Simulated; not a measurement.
# SrTeSe4 (built on the sites of a database entry of SrSO4): following an unstable mode, part 2 of 2

Which phase does SrTeSe4 (built on the sites of a database entry of SrSO4) fall into along its unstable mode, and how much energy does it gain?

DFT PBEsol, scalar-relativistic, plane waves, PAW.

So far, highest frequency on the path or at a solved wavevector (cm⁻¹): step 2 (the dispersion) 232. Also lowest frequency on the path (cm⁻¹): step 2 -122.

The structure was built from a prototype and need not be the compound's stable phase.

## (4) The mode frozen in, largest atomic shift 0.6 Å

The atoms are moved along the unstable eigenvector, the largest shift by 0.6 Å, with the cell fixed.

Contents of input.yaml:

```yaml
crystal:
  lattice:
    - [0.0, 5.0184205995, 5.0184205995]
    - [-5.0184205995, 5.0184205995, 0.0]
    - [-5.0184205995, -5.0184205995, 10.036841199]
  atoms:
    - { symbol: Sr, position: [0.5, 0.25, 0.75] }
    - { symbol: Sr, position: [0.5, 0.75, 0.25] }
    - { symbol: Te, position: [0.0, 0.5, 0.5] }
    - { symbol: Te, position: [0.0, 1.0, 0.0] }
    - { symbol: Se, position: [0.5722832034, 0.629317045, 0.5712861328] }
    - { symbol: Se, position: [0.5722832034, 0.2983997515, 0.0712861328] }
    - { symbol: Se, position: [0.0580309123, 0.7983997515, 0.5712861328] }
    - { symbol: Se, position: [0.2271136188, 0.129317045, 0.0712861328] }
    - { symbol: Se, position: [0.2271136188, 0.1435693362, 0.5712861328] }
    - { symbol: Se, position: [0.0580309123, 0.6435693362, 0.0712861328] }
    - { symbol: Se, position: [0.1425722655, 0.9287138672, 0.7861416017] }
    - { symbol: Se, position: [0.1425722655, 0.4287138672, 0.2861416017] }
kpoints:
  mp_grid: { grid: [6, 6, 6] }
hamiltonian:
  xc: pbesol
scf:
  occupations: { method: methfessel_paxton, width: 0.2 }
output:
  forces: true
  stress: true
  eigenvalues: true
```

The run is started by

```sh
$ dft run input.yaml --threads 8 --pin off --max-ram 14336MiB --backend cpu --events-out ev --progress --plain --runs-dir out
```

Numbers of over 12 decimals in the logs are rounded to 6 here.

What it wrote:

```text
[...]
Crystal: 12 atoms, lattice volume = 505.547 Å³
Basis set: ecut = 420 eV, 9897 PW (Γ), exchange–correlation on 96×96×180 points (8 copies of the dense FFT grid, shifted against one another)
Bands: 108, of which v1, the nominal top of the filled ones, is band 90 counted from 1 (89 counted from 0)
Symmetry: 6 space group operations
[...]
k-point 0: bands = [... 86 lower, 3.4752, 3.4752, 4.0741, 4.1062, 4.1062, 4.8453, 5.3575, 5.8093, ... 14 higher]
  k-point 1: bands = [... 86 lower, 3.4944, 3.4944, 4.0218, 4.0218, 4.1977, 4.8175, 5.3952, 5.9029, ... 14 higher]
  k-point 2: bands = [... 86 lower, 3.5548, 3.5548, 3.8391, 3.8391, 4.4218, 4.7376, 5.5189, 6.0065, ... 14 higher]
  k-point 31: bands = [... 86 lower, 3.3365, 3.3365, 3.8326, 3.8326, 5.0182, 5.0182, 5.9566, 5.9566, ... 14 higher]
[key lines of the parts left out:]
SCF converged after 8 iterations
Free energy (F): -64182.962304 eV
Fermi energy:    4.138731 eV
P = ⅓ Tr σ = -2.1690 GPa (-21.690 kbar)
```

It took 12 s on 8 threads of Intel Xeon Platinum 8488C (Sapphire Rapids), shared host; peak memory 2.9 GiB.

This step gave:

| Property | Result |
| --- | --- |
| pressure | -2.169 GPa |
| energy from the undistorted cell | -156.4 meV/atom |

The energy, extrapolated to zero smearing, is -156.43 meV/atom against the undistorted cell.

The run ends at a pressure of -2.17 GPa, with forces up to 0.46 eV/Å.

## (5) Energy along the mode, all amplitudes (two of the runs are shown above)

An imaginary frequency means negative curvature, so the energy should fall and then rise again as anharmonic terms take over.

Numbers from this step:

* depth at the lowest point sampled: 156.4 meV/atom
* largest atomic shift at that point: 0.6 Å

The energy from the parent by largest atomic shift:

| largest atomic shift (Å) | energy from the parent (meV/atom) |
| --- | --- |
| 0.000 | 0 |
| 0.040 | -1.7 |
| 0.080 | -6.53 |
| 0.140 | -18.4 |
| 0.220 | -40.3 |
| 0.320 | -72.8 |
| 0.450 | -116 |
| 0.600 | -156 |

Displacement at unit largest shift by atom:

| atom | x (Å) | y (Å) | z (Å) | size |
| --- | --- | --- | --- | --- |
| Sr1 | 0.000 | 0.000 | 0.000 | 0.000 |
| Sr2 | 0.000 | 0.000 | 0.000 | 0.000 |
| Te3 | 0.000 | 0.000 | 0.000 | 0.000 |
| Te4 | 0.000 | 0.000 | 0.000 | 0.000 |
| Se5 | 0.707 | -0.707 | 0.000 | 1.000 |
| Se6 | -0.707 | 0.707 | 0.000 | 1.000 |
| Se7 | -0.707 | 0.000 | -0.707 | 1.000 |
| Se8 | 0.707 | 0.000 | 0.707 | 1.000 |
| Se9 | 0.000 | 0.707 | 0.707 | 1.000 |
| Se10 | 0.000 | -0.707 | -0.707 | 1.000 |
| Se11 | 0.000 | 0.000 | 0.000 | 0.000 |
| Se12 | 0.000 | 0.000 | 0.000 | 0.000 |

The lowest of the steps tried is the last one, at 0.6 Å, 156 meV/atom below the parent; the bottom of the well need not coincide with a step.

## (6) Relaxation from the frozen mode

Starting from the lowest point found, all atoms and the cell are let go, so that strain and other modes of the same symmetry can join in.

Changes to input.yaml since step 4:

```diff
@@ -28 +28,6 @@
   eigenvalues: true
+relax:
+  adjacent_minimum: "off"
+  f_tol: 0.002
+  max_steps: 120
+  cell: { stress_tol: 0.03 }
```

What it wrote:

```text
[...]
Crystal: 12 atoms, lattice volume = 505.547 Å³
Basis set: ecut = 420 eV, 9897 PW (Γ), exchange–correlation on 96×96×180 points (8 copies of the dense FFT grid, shifted against one another)
Bands: 108, of which v1, the nominal top of the filled ones, is band 90 counted from 1 (89 counted from 0)
Symmetry: 6 space group operations
[...]
k-points: 32 of 216 (time reversal used)
[...]
SCF iter   1: F=—  HF=-64182.961989 eV  |F-HF|=—  |Δ(HF+E_count)|=         —  Δρ=2.74e-3  dr2=5.15e-2  ethr=1.77e-3  ⟨swp⟩=7.8  Hψ=14340  notcnv=0
[...]
SCF iter   8: F=-64182.962304 eV  HF=-64182.962304 eV  |F-HF|=1.27e-8  |Δ(HF+E_count)|=   1.26e-7  S|Δr|=    0.00e0  Δρ=1.19e-6  dr2=9.76e-9  ethr=5.56e-11  ⟨swp⟩=10.8  Hψ=16303  notcnv=0
SCF 1 converged in 8 iterations: F = -64182.962304 eV  dr2 = 9.76e-9
[...]
relax step   1: F+E_penalty+E_count = -64182.96230369 eV  Δ(F+E_penalty+E_count) = +0.000e0 eV  max|allowed force component| = 4.037e-1 eV/Å  Δτ_max = 0.0000 Å  P = -2.169 GPa  Ω = 505.547 Å³  (8 SCF iters, dr2 threshold 1.00e-7 eV, accepted)
Crystal: 12 atoms, lattice volume = 467.485 Å³
Basis set: ecut = 420 eV, 9171 PW (Γ), exchange–correlation on 96×96×180 points (8 copies of the dense FFT grid, shifted against one another)
[...]
SCF iter   8: F=-64184.107147 eV  HF=-64184.107147 eV  |F-HF|=1.33e-7  |Δ(HF+E_count)|=   2.42e-6  S|Δr|=    0.00e0  Δρ=1.18e-5  dr2=3.92e-7  ethr=6.67e-10  ⟨swp⟩=9.2  Hψ=17637  notcnv=0
SCF 2 converged in 8 iterations: F = -64184.107147 eV  dr2 = 3.92e-7
[...]
relax step   2: F+E_penalty+E_count = -64184.10714740 eV  Δ(F+E_penalty+E_count) = -1.145e0 eV  max|allowed force component| = 3.318e-1 eV/Å  Δτ_max = 0.1951 Å  P = -1.319 GPa  Ω = 467.485 Å³  energy of the carried Pulay correction = +2.452e-3 eV  (8 SCF iters, dr2 threshold 1.20e-6 eV, accepted)
Crystal: 12 atoms, lattice volume = 427.122 Å³
Basis set: ecut = 420 eV, 8355 PW (Γ), exchange–correlation on 96×96×180 points (8 copies of the dense FFT grid, shifted against one another)
[...]
SCF iter   9: F=-64184.975899 eV  HF=-64184.975898 eV  |F-HF|=7.14e-7  |Δ(HF+E_count)|=   6.26e-6  S|Δr|=    0.00e0  Δρ=4.96e-6  dr2=2.01e-7  ethr=6.67e-10  ⟨swp⟩=8.9  Hψ=16619  notcnv=0
SCF 3 converged in 9 iterations: F = -64184.975899 eV  dr2 = 2.01e-7
[...]
relax step   3: F+E_penalty+E_count = -64184.97589893 eV  Δ(F+E_penalty+E_count) = -8.688e-1 eV  max|allowed force component| = 3.208e-1 eV/Å  Δτ_max = 0.1950 Å  P = +0.366 GPa  Ω = 427.122 Å³  energy of the carried Pulay correction = +5.445e-3 eV  (9 SCF iters, dr2 threshold 1.20e-6 eV, accepted)
[... from here on, the SCF cycles and remarks between the steps are left out ...]
relax step   4: F+E_penalty+E_count = -64185.31447201 eV  Δ(F+E_penalty+E_count) = -3.386e-1 eV  max|allowed force component| = 2.126e-1 eV/Å  Δτ_max = 0.1955 Å  P = -0.494 GPa  Ω = 417.358 Å³  energy of the carried Pulay correction = +6.241e-3 eV  (7 SCF iters, dr2 threshold 1.20e-6 eV, accepted)
relax step   5: F+E_penalty+E_count = -64185.58237947 eV  Δ(F+E_penalty+E_count) = -2.679e-1 eV  max|allowed force component| = 2.355e-1 eV/Å  Δτ_max = 0.1953 Å  P = +0.957 GPa  Ω = 381.860 Å³  energy of the carried Pulay correction = +9.417e-3 eV  (7 SCF iters, dr2 threshold 1.20e-6 eV, accepted)
relax step   6: F+E_penalty+E_count = -64185.85584124 eV  Δ(F+E_penalty+E_count) = -2.735e-1 eV  max|allowed force component| = 2.969e-1 eV/Å  Δτ_max = 0.1950 Å  P = +0.014 GPa  Ω = 372.106 Å³  energy of the carried Pulay correction = +1.038e-2 eV  (7 SCF iters, dr2 threshold 1.20e-6 eV, accepted)
relax step   7: F+E_penalty+E_count = -64186.30239862 eV  Δ(F+E_penalty+E_count) = -4.466e-1 eV  max|allowed force component| = 5.029e-1 eV/Å  Δτ_max = 0.1942 Å  P = -0.394 GPa  Ω = 358.916 Å³  energy of the carried Pulay correction = +1.174e-2 eV  (7 SCF iters, dr2 threshold 1.20e-6 eV, accepted)
relax step   8: F+E_penalty+E_count = -64186.58309378 eV  Δ(F+E_penalty+E_count) = -2.807e-1 eV  max|allowed force component| = 3.523e-1 eV/Å  Δτ_max = 0.1946 Å  P = +0.732 GPa  Ω = 342.933 Å³  energy of the carried Pulay correction = +1.352e-2 eV  (7 SCF iters, dr2 threshold 1.20e-6 eV, accepted)
relax step   9: F+E_penalty+E_count = -64186.72120827 eV  Δ(F+E_penalty+E_count) = -1.381e-1 eV  max|allowed force component| = 1.548e-1 eV/Å  Δτ_max = 0.1937 Å  P = -0.465 GPa  Ω = 344.684 Å³  energy of the carried Pulay correction = +1.332e-2 eV  (7 SCF iters, dr2 threshold 1.20e-6 eV, accepted)
relax step  10: F+E_penalty+E_count = -64186.75847443 eV  Δ(F+E_penalty+E_count) = -3.727e-2 eV  max|allowed force component| = 1.168e-1 eV/Å  Δτ_max = 0.0506 Å  P = -0.435 GPa  Ω = 344.342 Å³  energy of the carried Pulay correction = +1.336e-2 eV  (6 SCF iters, dr2 threshold 1.20e-6 eV, accepted)
relax step  11: F+E_penalty+E_count = -64186.76997138 eV  Δ(F+E_penalty+E_count) = -1.150e-2 eV  max|allowed force component| = 1.126e-1 eV/Å  Δτ_max = 0.0306 Å  P = -0.086 GPa  Ω = 339.749 Å³  energy of the carried Pulay correction = +1.389e-2 eV  (5 SCF iters, dr2 threshold 8.52e-7 eV, accepted)
relax step  12: F+E_penalty+E_count = -64186.77480112 eV  Δ(F+E_penalty+E_count) = -4.830e-3 eV  max|allowed force component| = 9.734e-2 eV/Å  Δτ_max = 0.0261 Å  P = +0.467 GPa  Ω = 335.720 Å³  energy of the carried Pulay correction = +1.436e-2 eV  (6 SCF iters, dr2 threshold 7.93e-7 eV, accepted)
relax step  13: F+E_penalty+E_count = -64186.78256790 eV  Δ(F+E_penalty+E_count) = -7.767e-3 eV  max|allowed force component| = 1.190e-2 eV/Å  Δτ_max = 0.0335 Å  P = +0.004 GPa  Ω = 337.149 Å³  energy of the carried Pulay correction = +1.419e-2 eV  (5 SCF iters, dr2 threshold 5.92e-7 eV, accepted)
relax step  14: F+E_penalty+E_count = -64186.78253373 eV  Δ(F+E_penalty+E_count) = +3.417e-5 eV  max|allowed force component| = 7.134e-3 eV/Å  Δτ_max = 0.0143 Å  P = -0.001 GPa  Ω = 337.477 Å³  energy of the carried Pulay correction = +1.416e-2 eV  (6 SCF iters, dr2 threshold 8.86e-9 eV, accepted)
relax step  15: F+E_penalty+E_count = -64186.78274085 eV  Δ(F+E_penalty+E_count) = -2.071e-4 eV  max|allowed force component| = 2.000e-3 eV/Å  Δτ_max = 0.0099 Å  P = +0.011 GPa  Ω = 337.326 Å³  energy of the carried Pulay correction = +1.417e-2 eV  (6 SCF iters, dr2 threshold 3.18e-9 eV, accepted)
relax step  16: F+E_penalty+E_count = -64186.77546212 eV  Δ(F+E_penalty+E_count) = +7.279e-3 eV  max|allowed force component| = 2.028e-3 eV/Å  Δτ_max = 0.0000 Å  P = -0.001 GPa  Ω = 337.326 Å³  stress off target by 9.11e-3 GPa  SCF on the basis re-selected at this cell (its energy is not comparable with the rows above)  (7 SCF iters)
relax step  17: F+E_penalty+E_count = -64186.77546914 eV  Δ(F+E_penalty+E_count) = -7.021e-6 eV  max|allowed force component| = 5.776e-4 eV/Å  Δτ_max = 0.0010 Å  P = -0.005 GPa  Ω = 337.326 Å³  (6 SCF iters, dr2 threshold 2.57e-10 eV, accepted)
[...]
SCF iter   7: F=-64186.775469 eV  HF=-64186.775469 eV  |F-HF|=1.46e-11  |Δ(HF+E_count)|=  8.73e-11  S|Δr|=    0.00e0  Δρ=1.23e-7  dr2=2.21e-11  ethr=1.00e-12  ⟨swp⟩=5.4  Hψ=15003  notcnv=0
SCF 18 converged in 7 iterations: F = -64186.775469 eV  dr2 = 2.21e-11
[...]
relax step  18: F+E_penalty+E_count = -64186.77546914 eV  Δ(F+E_penalty+E_count) = -2.910e-11 eV  max|allowed force component| = 5.772e-4 eV/Å  Δτ_max = 0.0000 Å  P = -0.005 GPa  Ω = 337.326 Å³  stress off target by 1.33e-2 GPa  SCF on the basis re-selected at this cell (its energy is not comparable with the rows above)  (7 SCF iters)
basis re-selected at this cell: Δ(F+E_penalty+E_count) = -2.910e-11 eV, ΔP = +0.000 GPa vs the last step (what re-selecting the basis moved, of the pressure what is left beyond the Pulay correction that the steps carried, after the strain that the cell walked since its last selection, with what the two solves' SCF thresholds leave and, on support functions, any second-order correction that the steps lacked; it is no  [...]
SCF converged after 7 iterations
[...]
Free energy (F): -64186.775469 eV
[...]
Internal energy: -64186.777980 eV  (E = F + TS)
E sigma→0 (E₀):  -64186.776097 eV
Entropy (-TS):   0.002510 eV (0.209 meV/atom)
Fermi energy:    8.168980 eV
[...]
--- Forces (eV/Å), atoms counted from 1 ---
  atom   1  Sr    -0.00022420    -0.00022420     0.00022420
  atom   2  Sr    -0.00022420    -0.00022420     0.00022420
  atom   3  Te     0.00057728     0.00057728    -0.00057728
  atom   4  Te     0.00057728     0.00057728    -0.00057728
  atom   5  Se    -0.00019804     0.00004659     0.00002253
  atom   6  Se     0.00004659    -0.00019804     0.00002253
  atom   7  Se     0.00004659    -0.00002253     0.00019804
  atom   8  Se    -0.00019804    -0.00002253    -0.00004659
  atom   9  Se    -0.00002253    -0.00019804    -0.00004659
  atom  10  Se    -0.00002253     0.00004659     0.00019804
  atom  11  Se    -0.00017875    -0.00017875     0.00017875
  atom  12  Se    -0.00017875    -0.00017875     0.00017875
  max |Σ_I F_I| component: 6.90e-7 eV/Å
--- Stress (GPa, compression-positive) ---
       -0.005131      -0.004078       0.004078
       -0.004078      -0.005131       0.004078
        0.004078       0.004078      -0.005131
  P = ⅓ Tr σ = -0.0051 GPa (-0.051 kbar)
--- Band table (eV; the first three rows and the last of 32) ---
  k-point 0: bands = [... 86 lower, 8.8379, 8.8438, 9.4093, 9.4093, 9.5527, 9.5527, 9.7265, 9.9976, ... 14 higher]
  k-point 1: bands = [... 86 lower, 8.8381, 8.8432, 9.4237, 9.4237, 9.5462, 9.5462, 9.6499, 9.8691, ... 14 higher]
  k-point 2: bands = [... 86 lower, 8.8388, 8.8417, 9.4584, 9.4584, 9.5273, 9.5273, 9.5297, 9.6489, ... 14 higher]
  k-point 31: bands = [... 86 lower, 6.8489, 6.8489, 7.3329, 7.3329, 8.5071, 8.5071, 8.8928, 8.8928, ... 14 higher]
--- Relaxed structure (16 steps of the walk, 16 accepted, 2 SCFs on fresh bases) ---
  F+E_penalty+E_count = -64186.77546914 eV   max|allowed force component| = 5.772e-4 eV/Å   (the final SCF, on the basis selected at the relaxed cell)
  cell:  # Å, volume = 337.3258 Å³
    - [8.326672684688674e-17, 4.166433, 4.166433]
    - [-4.166433, 4.166433, -1.942890293094024e-16]
    - [-5.088572, -5.088572, 9.255005]
  atoms:
    - { symbol: Sr, position: [0.471352, 0.264324, 0.792972] }
    - { symbol: Sr, position: [0.471352, 0.764324, 0.292972] }
    - { symbol: Te, position: [-0.020548, 0.510274, 0.530821] }
    - { symbol: Te, position: [-0.020548, 1.010274, 0.030821] }
    - { symbol: Se, position: [0.490953, 0.508346, 0.539488] }
    - { symbol: Se, position: [0.490953, 0.500701, 0.039488] }
    - { symbol: Se, position: [-0.031141, 1.000701, 0.539488] }
    - { symbol: Se, position: [0.461214, 0.0083461, 0.039488] }
    - { symbol: Se, position: [0.461214, 0.030440, 0.539488] }
    - { symbol: Se, position: [-0.031141, 0.530440, 0.039488] }
    - { symbol: Se, position: [0.128171, 0.935915, 0.807744] }
    - { symbol: Se, position: [0.128171, 0.435915, 0.307744] }
```

It took 4 min on 8 threads; peak memory 3.2 GiB.

Step by step:

| step | energy less that of the first step (eV) | largest force component (eV/Å) | pressure (GPa) | volume (Å³) |
| --- | --- | --- | --- | --- |
| 1 | 0.0000 | 0.4037 | -2.17 | 505.55 |
| 2 | -1.1448 | 0.3318 | -1.32 | 467.48 |
| 3 | -2.0136 | 0.3208 | 0.37 | 427.12 |
| 4 | -2.3522 | 0.2126 | -0.49 | 417.36 |
| 5 | -2.6201 | 0.2355 | 0.96 | 381.86 |
| 6 | -2.8935 | 0.2969 | 0.01 | 372.11 |
| 7 | -3.3401 | 0.5029 | -0.39 | 358.92 |
| 8 | -3.6208 | 0.3523 | 0.73 | 342.93 |
| 9 | -3.7589 | 0.1548 | -0.47 | 344.68 |
| 10 | -3.7962 | 0.1168 | -0.43 | 344.34 |
| 11 | -3.8077 | 0.1126 | -0.09 | 339.75 |
| 12 | -3.8125 | 0.0973 | 0.47 | 335.72 |
| 13 | -3.8203 | 0.0119 | 0.00 | 337.15 |
| 14 | -3.8202 | 0.0071 | 0.00 | 337.48 |
| 15 | -3.8204 | 0.0020 | 0.01 | 337.33 |
| 16* | -3.8132 | 0.0020 | 0.00 | 337.33 |
| 17 | -3.8132 | 0.0006 | -0.01 | 337.33 |
| 18* | -3.8132 | 0.0006 | -0.01 | 337.33 |

Relaxation steps marked * repeat the geometry before them on a plane-wave basis chosen anew for their cell, so energy and pressure can jump there.

The run keeps the 6 symmetry operations that it works with, so distortions that break them were not tested.

| cell as run | before | after | change |
| --- | --- | --- | --- |
| a (Å) | 7.097 | 5.892 | -17.0 % |
| b (Å) | 7.097 | 5.892 | -17.0 % |
| c (Å) | 12.293 | 11.724 | -4.6 % |
| β (°) | 73.22 | 75.45 | +3.0 % |
| volume (Å³/atom) | 42.13 | 28.11 | -33.3 % |

The atoms that moved most (Å, as changes of fractional coordinates times the final cell):

| atom | dx | dy | dz | length |
| --- | --- | --- | --- | --- |
| Se8 | 0.666 | 0.633 | 0.681 | 1.144 |
| Se5 | 0.666 | -0.681 | -0.633 | 1.144 |
| Se7 | -0.681 | 0.633 | -0.666 | 1.144 |
| Se6 | -0.681 | 0.666 | -0.633 | 1.144 |
| Se9 | 0.633 | 0.666 | 0.681 | 1.144 |
| Se10 | 0.633 | -0.681 | -0.666 | 1.144 |
| Sr1 | -0.278 | -0.278 | 0.278 | 0.482 |
| Sr2 | -0.278 | -0.278 | 0.278 | 0.482 |

The relaxed structure:

```cif
data_structure
_symmetry_space_group_name_H-M 'P 1'
_symmetry_Int_Tables_number 1
_cell_length_a 5.8922
_cell_length_b 5.8922
_cell_length_c 11.7236
_cell_angle_alpha 90.000
_cell_angle_beta 75.446
_cell_angle_gamma 60.000
_cell_volume 337.33
loop_
_atom_site_label
_atom_site_type_symbol
_atom_site_fract_x
_atom_site_fract_y
_atom_site_fract_z
_atom_site_occupancy
Sr1 Sr 0.47135 0.26432 0.79297 1
Sr2 Sr 0.47135 0.76432 0.29297 1
Te3 Te 0.97945 0.51027 0.53082 1
Te4 Te 0.97945 0.01027 0.03082 1
Se5 Se 0.49095 0.50835 0.53949 1
Se6 Se 0.49095 0.50070 0.03949 1
Se7 Se 0.96886 0.00070 0.53949 1
Se8 Se 0.46121 0.00835 0.03949 1
Se9 Se 0.46121 0.03044 0.53949 1
Se10 Se 0.96886 0.53044 0.03949 1
Se11 Se 0.12817 0.93591 0.80774 1
Se12 Se 0.12817 0.43591 0.30774 1
```

Numbers from this step:

* pressure: -0.005131 GPa
* volume per atom: 28.11 Å³

The distorted start has space group R3c; the relaxation ends in R3c.

## (7) The phases reached

The phases reached along the modes that were followed are set side by side.

Energies are those of the first relaxation, on the mesh of the frozen mode; space group, volume and gap are those of the last relaxation. Phases, by row:

| mode frozen in | space group | energy from parent (meV/atom) | volume (Å³/atom) | gap on mesh (eV) | lowest zone-centre optical mode (cm⁻¹) | largest shift (Å) |
| --- | --- | --- | --- | --- | --- | --- |
| parent | F-43m | 0 | 42.13 | 0 | – | – |
| q = (0, 0, 0), 122i cm⁻¹ | I-4 | -540.4 | 31.52 | 0.915 | 50 | 1.063 |
| q = (0, 0, 0), 122i cm⁻¹ | R3m | -474.1 | 27.95 | 0 | -39.8 | 1.579 |
| q = (0, 0, 0), 122i cm⁻¹ | Imm2 | -483.9 | 26.66 | 0 | -64.1 | 1.941 |
| q = (0, 0, -0.5), 120i cm⁻¹ | R3c | -473.7 | 28.11 | 0 | – | 1.583 |

## (8) What came out

| Quantity | Value |
| --- | --- |
| unstable mode of the parent | q = (0, 0, -0.5), 120i cm⁻¹ |
| depth at the lowest point sampled | 156 meV/atom |
| largest atomic shift at that point | 0.6 Å |
| space group reached (within 0.01 Å) | R3c |
| energy gained over the parent (first relaxation, on the mesh of the frozen mode) | 474 meV/atom |
| volume per atom, phase reached | 28.1 Å³ |

What this shows: Along this mode the structure falls into R3c, 474 meV/atom below the parent. At the parent's cell the well is 156.4 meV/atom deep on the steps tried, with its lowest point at a shift of 0.6 Å. That is the last step tried, so the steps alone don't bracket the bottom of the well. Relaxing atoms and cell changes the gain by +317.29 meV/atom against the lowest step (energies at zero smearing). Most of the total comes from this relaxation. The modes of the phase reached were not computed on this path. Of the 4 patterns followed to their end from this parent, this one ends 66.6 meV/atom above the lowest, I-4. Another end point lies within 1 meV/atom; how such a difference moves with mesh and cutoff was not tested. Each path keeps the symmetry of its pattern, so a lower phase may lie along a pattern not tried. With no gap, or one that is small against the smearing, the frequencies hang on the k mesh and the smearing, most of all near Kohn anomalies. The volume moved by more than a tenth on the k mesh of the start, so the energy gain is rough. A semilocal functional can close a gap that the real compound would have, so the metallic treatment may be an artefact of the level. Spin-orbit coupling is left out, which can matter for the heavy elements here. The starting cell was built on a prototype and not taken from a measurement, so the phase need not exist.

[Logs are printed without paths, hosts, clocks, repeated set-up lines and the standing remarks that a program may print on its own settings, such as how far it seeks lower states.]

[Hosts, paths, dates, database ids (printed as entryN), source tags and the programs' standing remarks are cut or masked in the printed files.]
